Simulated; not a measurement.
# Sn2C (model cell, started as antifluorite), mode at q = (0, 0, -0.5) of 263.4i cm⁻¹, pattern of space group no. 166: energy from the parent against largest atomic shift, fitted and tested on a withheld row

System: Sn2C (model cell, started as antifluorite), mode at q = (0, 0, -0.5) of 263.4i cm⁻¹, pattern of space group no. 166, 2 C and 4 Sn in the cell. Cell as run: a = 4.424, b = 4.424, c = 7.662 Å, angles 90.0, 73.2, 60.0°, 6 atoms. From the study “Sn2C (model cell, started as antifluorite): a soft mode frozen in”.

Method: DFT PBEsol, scalar-relativistic, plane waves, PAW. Settings shared by all rows: cutoff 420 eV, 12×12×12 k-mesh, Methfessel-Paxton occupations, smearing width 0.2 eV. Each path keeps the symmetry of its pattern, so a lower phase may lie along a pattern not tried. Spin-orbit coupling is left out, which can matter for the heavy elements here. The starting cell was built on a prototype and not taken from a measurement, so the phase need not exist.

Computed values, one withheld:

```csv
largest atomic shift (Å),energy from the parent (meV/atom)
0,0.00
0.04,-0.82
0.08,-3.26
0.14,?
0.22,-22.58
0.32,-39.31
0.45,-46.64
0.6,-9.32
```

Q: Fit the rows given and predict the energy from the parent at largest atomic shift = 0.14 Å.

**Law.** Measured from the parent, where it is zero, the energy is expanded in even powers of the amplitude, as for a mode whose two signs are alike. In symbols, E = c2 u² + c4 u⁴ + c6 u⁶, with energy from the parent in meV/atom.

**Fit.** Least squares on 6 rows gives c2 = -553.693, c4 = 1761.47 and c6 = -820.257.

```csv
largest atomic shift (Å),computed,fit,computed − fit
0.04,-0.82,-0.881,0.061
0.08,-3.26,-3.472,0.212
0.22,-22.58,-22.765,0.185
0.32,-39.31,-39.109,-0.201
0.45,-46.64,-46.703,0.063
0.6,-9.32,-9.313,-0.007
```

The quadratic term is negative, so the parent is unstable along this mode; the fit's minimum lies at u = 0.424 Å, 47.4 meV/atom down.

**Prediction.** At largest atomic shift = 0.14 Å the law predicts -10.182 meV/atom. The computed value is -9.80 meV/atom, 0.382 above the prediction (3.8 % of it). The row lies between fitted rows, so this is an interpolation. The miss is 2.6 times the rms residual of the fit, 0.146.

Measured cost of this study's runs, whether or not they are used above (PBEsol, Sn2C, cutoff 420 eV), all on 4 threads of Arm Neoverse V2, shared host:

| run | atoms | k-mesh | q-mesh | runs | wall time |
| --- | --- | --- | --- | --- | --- |
| SCF | 3 | 6×6×6 | – | 1 | 0.44 s |
| cell relaxation | 3 | 6×6×6 | – | 1 | 2.7 s |
| cell relaxation | 3 | 12×12×12 | – | 2 | 3 to 6 s each |
| DFPT phonons | 3 | 12×12×12 | – | 1 | 16 s |
| DFPT phonons | 3 | 12×12×12 | 4×4×4 | 1 | 9.4 min |
| SCF | 12 | 8×6×8 | – | 8 | 26 to 30 s each |
| SCF | 6 | 12×12×12 | – | 9 | 13 to 16 s each |

[Logs are printed without paths, hosts, clocks, repeated set-up lines and the standing remarks that a program may print on its own settings, such as how far it seeks lower states.]

[Hosts, paths, dates, database ids (printed as entryN), source tags and the programs' standing remarks are cut or masked in the printed files.]
